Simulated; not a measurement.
# A defect in a wire: (4,0) BN nanotube, vacancy of one N, part 3 of 5

Wanted: the relaxed defect and the transmission past it, beside the channels of the perfect wire.

DFT PBE, plane waves, PAW; relaxation of a wire's period (the session's first sound run).

So far. Step 2 (Relaxation of atoms and period): The cell's length comes to 4.267 Å with spin left out. Step 3 (The wire at its relaxed period): At the computed energy nearest the Fermi level there are 0 channels a spin, and the thermal average gives 1.4e-15 G₀; the gap is 1.83 eV.

## (4) Relaxation of the scattering region

This step: DFT PBE, plane waves, PAW; relaxation of a junction in a wire, ends held.

System of this step: (4,0) BN nanotube, vacancy of one N. The cell holds 111 atoms: 56 B and 55 N. Cell: a = 9.998 Å, b = 9.998 Å, c = 29.870 Å, α = 90.0°, β = 90.0°, γ = 90.0°. Regions: held atoms, 64 atoms (32 B and 32 N); free atoms, 47 atoms (24 B and 23 N). Vacuum lies along a and b. The structure's axis is c.

47 atoms at the defect are free to relax, while 64 stay where the perfect wire has them, so that the ends still repeat as a lead. The cutoff is set under the files' recommended one to save time.

Contents of input.yaml:

```yaml
crystal:
  lattice:
    - [9.998, 0.0, 0.0]
    - [0.0, 9.998, 0.0]
    - [0.0, 0.0, 29.8696221793]
  atoms:
    - { symbol: B, position: [0.337208561, 0.499985377, 0.999866519] }
    - { symbol: B, position: [0.499985377, 0.662762193, 0.999866519] }
    - { symbol: B, position: [0.499985377, 0.337208561, 0.999866519] }
    - { symbol: B, position: [0.662762193, 0.499985377, 0.999866519] }
    - { symbol: "N", position: [0.32158318, 0.499985377, 0.047749855] }
    - { symbol: "N", position: [0.499985377, 0.678387574, 0.047749855] }
    - { symbol: "N", position: [0.499985377, 0.32158318, 0.047749855] }
    - { symbol: "N", position: [0.678387574, 0.499985377, 0.047749855] }
    - { symbol: B, position: [0.384873307, 0.615097447, 0.071300551] }
    - { symbol: B, position: [0.384873307, 0.384873307, 0.071300551] }
    - { symbol: B, position: [0.615097447, 0.615097447, 0.071300551] }
    - { symbol: B, position: [0.615097447, 0.384873307, 0.071300551] }
    - { symbol: "N", position: [0.37382429, 0.626146464, 0.119178313] }
    - { symbol: "N", position: [0.37382429, 0.37382429, 0.119178313] }
    - { symbol: "N", position: [0.626146464, 0.626146464, 0.119178313] }
    - { symbol: "N", position: [0.626146464, 0.37382429, 0.119178313] }
    - { symbol: B, position: [0.337208561, 0.499985377, 0.142723662] }
    - { symbol: B, position: [0.499985377, 0.662762193, 0.142723662] }
    - { symbol: B, position: [0.499985377, 0.337208561, 0.142723662] }
    - { symbol: B, position: [0.662762193, 0.499985377, 0.142723662] }
    - { symbol: "N", position: [0.32158318, 0.499985377, 0.190606998] }
    - { symbol: "N", position: [0.499985377, 0.678387574, 0.190606998] }
    - { symbol: "N", position: [0.499985377, 0.32158318, 0.190606998] }
    - { symbol: "N", position: [0.678387574, 0.499985377, 0.190606998] }
    - { symbol: B, position: [0.384873307, 0.615097447, 0.214157694] }
    - { symbol: B, position: [0.384873307, 0.384873307, 0.214157694] }
    - { symbol: B, position: [0.615097447, 0.615097447, 0.214157694] }
    - { symbol: B, position: [0.615097447, 0.384873307, 0.214157694] }
    - { symbol: "N", position: [0.37382429, 0.626146464, 0.262035455] }
    - { symbol: "N", position: [0.37382429, 0.37382429, 0.262035455] }
    - { symbol: "N", position: [0.626146464, 0.626146464, 0.262035455] }
    - { symbol: "N", position: [0.626146464, 0.37382429, 0.262035455] }
    - { symbol: B, position: [0.337208561, 0.499985377, 0.285580805] }
    - { symbol: B, position: [0.499985377, 0.662762193, 0.285580805] }
    - { symbol: B, position: [0.499985377, 0.337208561, 0.285580805] }
    - { symbol: B, position: [0.662762193, 0.499985377, 0.285580805] }
    - { symbol: "N", position: [0.32158318, 0.499985377, 0.333464141] }
    - { symbol: "N", position: [0.499985377, 0.678387574, 0.333464141] }
    - { symbol: "N", position: [0.499985377, 0.32158318, 0.333464141] }
    - { symbol: "N", position: [0.678387574, 0.499985377, 0.333464141] }
    - { symbol: B, position: [0.384873307, 0.615097447, 0.357014837] }
    - { symbol: B, position: [0.384873307, 0.384873307, 0.357014837] }
    - { symbol: B, position: [0.615097447, 0.615097447, 0.357014837] }
    - { symbol: B, position: [0.615097447, 0.384873307, 0.357014837] }
    - { symbol: "N", position: [0.37382429, 0.626146464, 0.404892598] }
    - { symbol: "N", position: [0.37382429, 0.37382429, 0.404892598] }
    - { symbol: "N", position: [0.626146464, 0.626146464, 0.404892598] }
    - { symbol: "N", position: [0.626146464, 0.37382429, 0.404892598] }
    - { symbol: B, position: [0.337208561, 0.499985377, 0.428437948] }
    - { symbol: B, position: [0.499985377, 0.662762193, 0.428437948] }
    - { symbol: B, position: [0.499985377, 0.337208561, 0.428437948] }
    - { symbol: B, position: [0.662762193, 0.499985377, 0.428437948] }
    - { symbol: "N", position: [0.32158318, 0.499985377, 0.476321283] }
    - { symbol: "N", position: [0.499985377, 0.678387574, 0.476321283] }
    - { symbol: "N", position: [0.499985377, 0.32158318, 0.476321283] }
    - { symbol: "N", position: [0.678387574, 0.499985377, 0.476321283] }
    - { symbol: B, position: [0.384873307, 0.615097447, 0.49987198] }
    - { symbol: B, position: [0.384873307, 0.384873307, 0.49987198] }
    - { symbol: B, position: [0.615097447, 0.615097447, 0.49987198] }
    - { symbol: B, position: [0.615097447, 0.384873307, 0.49987198] }
    - { symbol: "N", position: [0.37382429, 0.37382429, 0.547749741] }
    - { symbol: "N", position: [0.626146464, 0.626146464, 0.547749741] }
    - { symbol: "N", position: [0.626146464, 0.37382429, 0.547749741] }
    - { symbol: B, position: [0.340209161, 0.504986377, 0.571295091], spin: 0.6 }
    - { symbol: B, position: [0.499985377, 0.662762193, 0.571295091] }
    - { symbol: B, position: [0.499985377, 0.337208561, 0.571295091] }
    - { symbol: B, position: [0.662762193, 0.499985377, 0.571295091] }
    - { symbol: "N", position: [0.32158318, 0.499985377, 0.619178426] }
    - { symbol: "N", position: [0.499985377, 0.678387574, 0.619178426] }
    - { symbol: "N", position: [0.499985377, 0.32158318, 0.619178426] }
    - { symbol: "N", position: [0.678387574, 0.499985377, 0.619178426] }
    - { symbol: B, position: [0.384873307, 0.615097447, 0.642729123] }
    - { symbol: B, position: [0.384873307, 0.384873307, 0.642729123] }
    - { symbol: B, position: [0.615097447, 0.615097447, 0.642729123] }
    - { symbol: B, position: [0.615097447, 0.384873307, 0.642729123] }
    - { symbol: "N", position: [0.37382429, 0.626146464, 0.690606884] }
    - { symbol: "N", position: [0.37382429, 0.37382429, 0.690606884] }
    - { symbol: "N", position: [0.626146464, 0.626146464, 0.690606884] }
    - { symbol: "N", position: [0.626146464, 0.37382429, 0.690606884] }
    - { symbol: B, position: [0.337208561, 0.499985377, 0.714152234] }
    - { symbol: B, position: [0.499985377, 0.662762193, 0.714152234] }
    - { symbol: B, position: [0.499985377, 0.337208561, 0.714152234] }
    - { symbol: B, position: [0.662762193, 0.499985377, 0.714152234] }
    - { symbol: "N", position: [0.32158318, 0.499985377, 0.762035569] }
    - { symbol: "N", position: [0.499985377, 0.678387574, 0.762035569] }
    - { symbol: "N", position: [0.499985377, 0.32158318, 0.762035569] }
    - { symbol: "N", position: [0.678387574, 0.499985377, 0.762035569] }
    - { symbol: B, position: [0.384873307, 0.615097447, 0.785586265] }
    - { symbol: B, position: [0.384873307, 0.384873307, 0.785586265] }
    - { symbol: B, position: [0.615097447, 0.615097447, 0.785586265] }
    - { symbol: B, position: [0.615097447, 0.384873307, 0.785586265] }
    - { symbol: "N", position: [0.37382429, 0.626146464, 0.833464027] }
    - { symbol: "N", position: [0.37382429, 0.37382429, 0.833464027] }
    - { symbol: "N", position: [0.626146464, 0.626146464, 0.833464027] }
    - { symbol: "N", position: [0.626146464, 0.37382429, 0.833464027] }
    - { symbol: B, position: [0.337208561, 0.499985377, 0.857009377] }
    - { symbol: B, position: [0.499985377, 0.662762193, 0.857009377] }
    - { symbol: B, position: [0.499985377, 0.337208561, 0.857009377] }
    - { symbol: B, position: [0.662762193, 0.499985377, 0.857009377] }
    - { symbol: "N", position: [0.32158318, 0.499985377, 0.904892712] }
    - { symbol: "N", position: [0.499985377, 0.678387574, 0.904892712] }
    - { symbol: "N", position: [0.499985377, 0.32158318, 0.904892712] }
    - { symbol: "N", position: [0.678387574, 0.499985377, 0.904892712] }
    - { symbol: B, position: [0.384873307, 0.615097447, 0.928443408] }
    - { symbol: B, position: [0.384873307, 0.384873307, 0.928443408] }
    - { symbol: B, position: [0.615097447, 0.615097447, 0.928443408] }
    - { symbol: B, position: [0.615097447, 0.384873307, 0.928443408] }
    - { symbol: "N", position: [0.37382429, 0.626146464, 0.97632117] }
    - { symbol: "N", position: [0.37382429, 0.37382429, 0.97632117] }
    - { symbol: "N", position: [0.626146464, 0.626146464, 0.97632117] }
    - { symbol: "N", position: [0.626146464, 0.37382429, 0.97632117] }
magnetization:
  spin_polarized: true
kpoints:
  mp_grid: { grid: [1, 1, 1] }
scf:
  occupations: { method: fermi_dirac, width: 0.1 }
hamiltonian:
  xc: pbe
relax:
  constraints:
    - { sites: [0, 1, 2, 3, 4, 5, 6, 7, 8, 9, 10, 11, 12, 13, 14, 15, 16, 17, 18, 19, 20, 21, 22, 23, 24, 25, 26, 27, 28, 29, 30, 31, 79, 80, 81, 82, 83, 84, 85, 86, 87, 88, 89, 90, 91, 92, 93, 94, 95, 96, 97, 98, 99, 100, 101, 102, 103, 104, 105, 106, 107, 108, 109, 110] }
  f_tol: 0.06
  max_steps: 35
basis:
  ecutwfc: "350 eV"
```

Run with:

```sh
> dft run input.yaml --threads 4 --pin off --max-ram 16384MiB --backend cpu --events-out ev --progress --plain --runs-dir out
```

Numbers of over 12 decimals in the logs are rounded to 6 here.

The log of the run:

```text
[...]
Crystal: 111 atoms, lattice volume = 2985.768 Å³
Basis set: ecut = 350 eV, 44359 PW (Γ), exchange–correlation on 128×128×384 points (8 copies of the dense FFT grid, shifted against one another)
Bands: 333, of which v1, the nominal top of the filled ones, is band 222 counted from 1 (221 counted from 0)
Symmetry: 1 space group operations
[...]
k-points: 1
[...]
Starting moments: Σ|m| = 0.6 μB on 1 of 111 sites
[...]
SCF iter   1: F=—  HF=-30022.825603 eV  |F-HF|=—  |Δ(HF+E_count)|=         —  Δρ=4.78e-2 (↑4.78e-2 ↓4.78e-2)  dr2=2.93e2  dr2_m=4.54e-2  M=0.046 μB ∫|m|=0.198 μB  β_m=0.30  ethr=3.10e-3  ⟨swp⟩=6.0  Hψ=3133  notcnv=0  defer=126
[...]
spin=Collinear: Resta preconditioning applied to the charge; magnetization (m = ρ↑ − ρ↓) channel mixes plain (no charge-response kernel on spin).
SCF iter   2: F=—  HF=-29944.391322 eV  |F-HF|=—  |Δ(HF+E_count)|=    7.84e1  Δρ=2.21e-2 (↑2.21e-2 ↓2.21e-2)  dr2=6.02e1  dr2_m=1.88e-2  M=0.173 μB ∫|m|=0.278 μB  β_m=0.30  ethr=3.10e-3  ⟨swp⟩=4.0  Hψ=1668  notcnv=0  defer=192
[...]
spin=Collinear: LDOS preconditioning applied to the charge; magnetization (m = ρ↑ − ρ↓) channel mixes plain (no charge-response kernel on spin).
SCF iter   3: F=—  HF=-29926.928906 eV  |F-HF|=—  |Δ(HF+E_count)|=    1.75e1  Δρ=1.12e-2 (↑1.10e-2 ↓1.12e-2)  dr2=9.54e0  dr2_m=9.43e-3  M=0.184 μB ∫|m|=0.424 μB  β_m=0.30  ethr=3.10e-3  ⟨swp⟩=3.5  Hψ=1269  notcnv=0  defer=192
[...]
SCF iter   8: F=—  HF=-29924.721355 eV  |F-HF|=—  |Δ(HF+E_count)|=   1.60e-3  Δρ=3.22e-4 (↑2.38e-4 ↓3.22e-4)  dr2=8.65e-3  dr2_m=8.98e-4  M=0.107 μB ∫|m|=0.175 μB  β_m=0.30  ethr=6.21e-6  ⟨swp⟩=2.0  Hψ=702  notcnv=0  defer=188
[...]
spin-set hold released at iteration 8 (site moments contracting): the magnetisation degrees of freedom join the quasi-Newton model from the next iteration; the mixer history was flushed
SCF iter   9: F=—  HF=-29924.721976 eV  |F-HF|=—  |Δ(HF+E_count)|=   6.21e-4  Δρ=2.61e-4 (↑1.85e-4 ↓2.61e-4)  dr2=5.77e-3  dr2_m=5.93e-4  M=0.100 μB ∫|m|=0.163 μB  β_m=0.65  ethr=1.95e-6  ⟨swp⟩=1.0  Hψ=622  notcnv=0  defer=188
[...]
SCF iter  16: F=-29924.723838 eV  HF=-29924.723839 eV  |F-HF|=3.73e-7  |Δ(HF+E_count)|=   1.14e-5  Δρ=5.16e-6 (↑5.16e-6 ↓3.79e-6)  dr2=1.27e-6  dr2_m=3.29e-7  M=0.007 μB ∫|m|=0.011 μB  ethr=7.01e-10  ⟨swp⟩=3.0  Hψ=1506  notcnv=0
WARN: the starting moments were not kept: the SCF closed with an absolute magnetisation of 1.1e-2 μB, where they sum to 0.6 μB in size (1 site). That is at most 0.1 of that sum. Measured as dr2_m measures the in/out step, that magnetisation stands 3.0e-6 eV from none, at or under the dr2_threshold of 9.0e-5 eV: it is no larger than a step whose dr2_m would equal this threshold. The system may hold no moment; this SCF [...]
SCF 1 converged in 16 iterations: F = -29924.723838 eV  dr2 = 1.27e-6
[...]
relax step   1: F+E_penalty+E_count = -29924.72383842 eV  Δ(F+E_penalty+E_count) = +0.000e0 eV  max|allowed force component| = 1.988e0 eV/Å  Δτ_max = 0.0000 Å  (16 SCF iters, dr2 threshold 9.00e-5 eV, accepted)
[...]
relax step   2: F+E_penalty+E_count = -29925.29719777 eV  Δ(F+E_penalty+E_count) = -5.734e-1 eV  max|allowed force component| = 9.528e-1 eV/Å  Δτ_max = 0.1803 Å  (9 SCF iters, dr2 threshold 1.00e-4 eV, accepted)
[...]
relax step   3: F+E_penalty+E_count = -29925.41703837 eV  Δ(F+E_penalty+E_count) = -1.198e-1 eV  max|allowed force component| = 2.914e-1 eV/Å  Δτ_max = 0.1308 Å  (13 SCF iters, dr2 threshold 5.67e-5 eV, accepted)
[...]
relax step   4: F+E_penalty+E_count = -29925.43023085 eV  Δ(F+E_penalty+E_count) = -1.319e-2 eV  max|allowed force component| = 8.431e-2 eV/Å  Δτ_max = 0.0201 Å  (9 SCF iters, dr2 threshold 7.94e-6 eV, accepted)
[...]
relax step   5: F+E_penalty+E_count = -29925.43118595 eV  Δ(F+E_penalty+E_count) = -9.551e-4 eV  max|allowed force component| = 1.716e-2 eV/Å  Δτ_max = 0.0094 Å  (12 SCF iters, accepted)
SCF converged after 12 iterations
Magnetization: 0.0002 μB (221.5001 up, 221.4999 down)
Absolute magnetization: 0.0002 μB (∫|ρ↑−ρ↓|, with the PAW one-centre terms)
[...]
Per-site moments (μB) at R_I (Å): [(-9.062818298687719e-10, 0.593490), (-2.0228057837113225e-10, 0.593490), (-6.529553390238945e-10, 0.593490), (-5.99427048106273e-10, 0.593490), (2.0476367694178903e-9, 0.593490), (2.5230263998619376e-10, 0.593490), (1.0687841526869918e-9, 0.593490), (1.366597303833077e-9, 0.593490), (-2.1081703887003785e-9, 0.593422), (-1.7320386570460162e-9, 0.593422), (-1.2708748144514471e-9, 0.59 [...]
Free energy (F): -29925.431186 eV
[...]
Internal energy: -29925.278710 eV  (E = F + TS)
E sigma→0 (E₀):  -29925.354948 eV
Entropy (-TS):   -0.152476 eV (-1.374 meV/atom)
Fermi energy:    -1.251911 eV
[...]
--- Forces (eV/Å), atoms counted from 1 ---
  atom   1  B      0.01367824    -0.00046381    -0.02875835
  atom   2  B      0.00046365    -0.01367843    -0.02876172
  atom   3  B      0.00048341     0.01360398    -0.02864233
  atom   4  B     -0.01360448    -0.00048274    -0.02864551
  atom   5  N      0.01304265     0.00056192     0.03154743
  atom   6  N     -0.00056098    -0.01304450     0.03154670
  atom   7  N     -0.00056869     0.01299136     0.03120427
  atom   8  N     -0.01299297     0.00057244     0.03120438
  atom   9  B      0.01209984    -0.01209977    -0.03614931
  atom  10  B      0.01201288     0.01153713    -0.03483238
  atom  11  B     -0.01154293    -0.01201101    -0.03484417
  atom  12  B     -0.01146559     0.01147186    -0.03354691
  atom  13  N      0.00991525    -0.00988890     0.03940792
  atom  14  N      0.00806978     0.01135396     0.03828627
  atom  15  N     -0.01135728    -0.00808189     0.03827430
  atom  16  N     -0.00959935     0.00961090     0.03719403
  atom  17  B      0.01930741     0.00050146    -0.04649282
  atom  18  B     -0.00048723    -0.01933865    -0.04653426
  atom  19  B     -0.00044745     0.01649665    -0.03976810
  atom  20  B     -0.01652575     0.00056736    -0.03979647
  atom  21  N      0.01394635     0.00783655     0.05532538
  atom  22  N     -0.00774738    -0.01405576     0.05558744
  atom  23  N     -0.00829197     0.00995038     0.04415307
  atom  24  N     -0.01007930     0.00860644     0.04438287
[...]
atom 104  B      0.01119352    -0.01118335    -0.02169869
  atom 105  B      0.01268502     0.00974611    -0.02333538
  atom 106  B     -0.00974498    -0.01267912    -0.02335648
  atom 107  B     -0.01137124     0.01137633    -0.02412605
  atom 108  N      0.00955988    -0.00956441     0.02590425
  atom 109  N      0.00909306     0.01020178     0.02643968
  atom 110  N     -0.01020208    -0.00909474     0.02644050
  atom 111  N     -0.00976503     0.00976223     0.02705368
  max |Σ_I F_I| component: 4.48e-5 eV/Å
--- Relaxed structure (5 steps of the walk, 5 accepted, 0 SCFs on fresh bases) ---
  F+E_penalty+E_count = -29925.43118595 eV   max|allowed force component| = 1.716e-2 eV/Å
  atoms:
    - { symbol: B, position: [0.337208561, 0.499985, 0.999866519] }
    - { symbol: B, position: [0.499985, 0.662762193, 0.999866519] }
    - { symbol: B, position: [0.499985, 0.337208561, 0.999866519] }
    - { symbol: B, position: [0.662762193, 0.499985, 0.999866519] }
    - { symbol: N, position: [0.32158318, 0.499985, 0.047749855] }
    - { symbol: N, position: [0.499985, 0.678388, 0.047749855] }
    - { symbol: N, position: [0.499985, 0.32158318, 0.047749855] }
    - { symbol: N, position: [0.678388, 0.499985, 0.047749855] }
    - { symbol: B, position: [0.384873307, 0.615097, 0.071300551] }
    - { symbol: B, position: [0.384873307, 0.384873307, 0.071300551] }
    - { symbol: B, position: [0.615097, 0.615097, 0.071300551] }
    - { symbol: B, position: [0.615097, 0.384873307, 0.071300551] }
    - { symbol: N, position: [0.37382429, 0.626146, 0.119178313] }
    - { symbol: N, position: [0.37382429, 0.37382429, 0.119178313] }
    - { symbol: N, position: [0.626146, 0.626146, 0.119178313] }
    - { symbol: N, position: [0.626146, 0.37382429, 0.119178313] }
    - { symbol: B, position: [0.337208561, 0.499985, 0.142723662] }
    - { symbol: B, position: [0.499985, 0.662762193, 0.142723662] }
    - { symbol: B, position: [0.499985, 0.337208561, 0.142723662] }
    - { symbol: B, position: [0.662762193, 0.499985, 0.142723662] }
    - { symbol: N, position: [0.32158318, 0.499985, 0.190606998] }
    - { symbol: N, position: [0.499985, 0.678388, 0.190606998] }
    - { symbol: N, position: [0.499985, 0.32158318, 0.190606998] }
    - { symbol: N, position: [0.678388, 0.499985, 0.190606998] }
    - { symbol: B, position: [0.384873307, 0.615097, 0.214157694] }
    - { symbol: B, position: [0.384873307, 0.384873307, 0.214157694] }
    - { symbol: B, position: [0.615097, 0.615097, 0.214157694] }
    - { symbol: B, position: [0.615097, 0.384873307, 0.214157694] }
    - { symbol: N, position: [0.37382429, 0.626146, 0.262035455] }
    - { symbol: N, position: [0.37382429, 0.37382429, 0.262035455] }
    - { symbol: N, position: [0.626146, 0.626146, 0.262035455] }
    - { symbol: N, position: [0.626146, 0.37382429, 0.262035455] }
    - { symbol: B, position: [0.337777, 0.499891, 0.285799] }
    - { symbol: B, position: [0.500034, 0.662154, 0.285811] }
    - { symbol: B, position: [0.499981, 0.337007, 0.285454] }
    - { symbol: B, position: [0.662923, 0.500003, 0.285467] }
    - { symbol: N, position: [0.322620, 0.499462, 0.333975] }
    - { symbol: N, position: [0.500284, 0.677235, 0.333997] }
    - { symbol: N, position: [0.500536, 0.320677, 0.333300] }
    - { symbol: N, position: [0.679171, 0.499463, 0.333324] }
    - { symbol: B, position: [0.385911, 0.613817, 0.357789] }
    - { symbol: B, position: [0.386883, 0.384562, 0.357316] }
    - { symbol: B, position: [0.615140, 0.613031, 0.357358] }
    - { symbol: B, position: [0.616899, 0.383026, 0.356390] }
    - { symbol: N, position: [0.374770, 0.624752, 0.406164] }
    - { symbol: N, position: [0.377878, 0.372938, 0.405476] }
    - { symbol: N, position: [0.626595, 0.621989, 0.405531] }
    - { symbol: N, position: [0.630593, 0.369302, 0.403991] }
[...]
- { symbol: B, position: [0.337208561, 0.499985, 0.857009377] }
    - { symbol: B, position: [0.499985, 0.662762193, 0.857009377] }
    - { symbol: B, position: [0.499985, 0.337208561, 0.857009377] }
    - { symbol: B, position: [0.662762193, 0.499985, 0.857009377] }
    - { symbol: N, position: [0.32158318, 0.499985, 0.904892712] }
    - { symbol: N, position: [0.499985, 0.678388, 0.904892712] }
    - { symbol: N, position: [0.499985, 0.32158318, 0.904892712] }
    - { symbol: N, position: [0.678388, 0.499985, 0.904892712] }
    - { symbol: B, position: [0.384873307, 0.615097, 0.928443408] }
    - { symbol: B, position: [0.384873307, 0.384873307, 0.928443408] }
    - { symbol: B, position: [0.615097, 0.615097, 0.928443408] }
    - { symbol: B, position: [0.615097, 0.384873307, 0.928443408] }
    - { symbol: N, position: [0.37382429, 0.626146, 0.97632117] }
    - { symbol: N, position: [0.37382429, 0.37382429, 0.97632117] }
    - { symbol: N, position: [0.626146, 0.626146, 0.97632117] }
    - { symbol: N, position: [0.626146, 0.37382429, 0.97632117] }
```

Run time: 3.6 min. Hardware: 4 threads of Arm Neoverse V2, shared host; peak memory 3.9 GiB; 14 min of CPU time.

The steps of the relaxation:

```
step  energy less that of the first step (eV)  largest force component (eV/Å)
   1                                   0.0000                          1.9882
   2                                  -0.5734                          0.9528
   3                                  -0.6932                          0.2914
   4                                  -0.7064                          0.0843
   5                                  -0.7073                          0.0172
```

The atoms that moved most (Å):

```
atom     dx      dy      dz  length
 B65  0.029  -0.292  -0.018   0.294
 B64  0.264  -0.072  -0.023   0.275
 B57  0.145  -0.155   0.045   0.217
 N63  0.141  -0.141   0.001   0.200
 N61  0.166  -0.013  -0.015   0.167
 N62  0.015  -0.164  -0.014   0.166
 B67  0.065  -0.134   0.019   0.150
 B66  0.134  -0.065   0.019   0.150
```

This step gave:

```yaml
energy_at_zero_smearing: -29925.3549 eV
```

The largest force component on a free atom ends at 0.017 eV/Å, under the limit of 0.06. 

[end of part 3 of 5]

[Logs are printed without paths, hosts, clocks, repeated set-up lines and the standing remarks that a program may print on its own settings, such as how far it seeks lower states.]

[Hosts, paths, dates, database ids (printed as entryN), source tags and the programs' standing remarks are cut or masked in the printed files.]
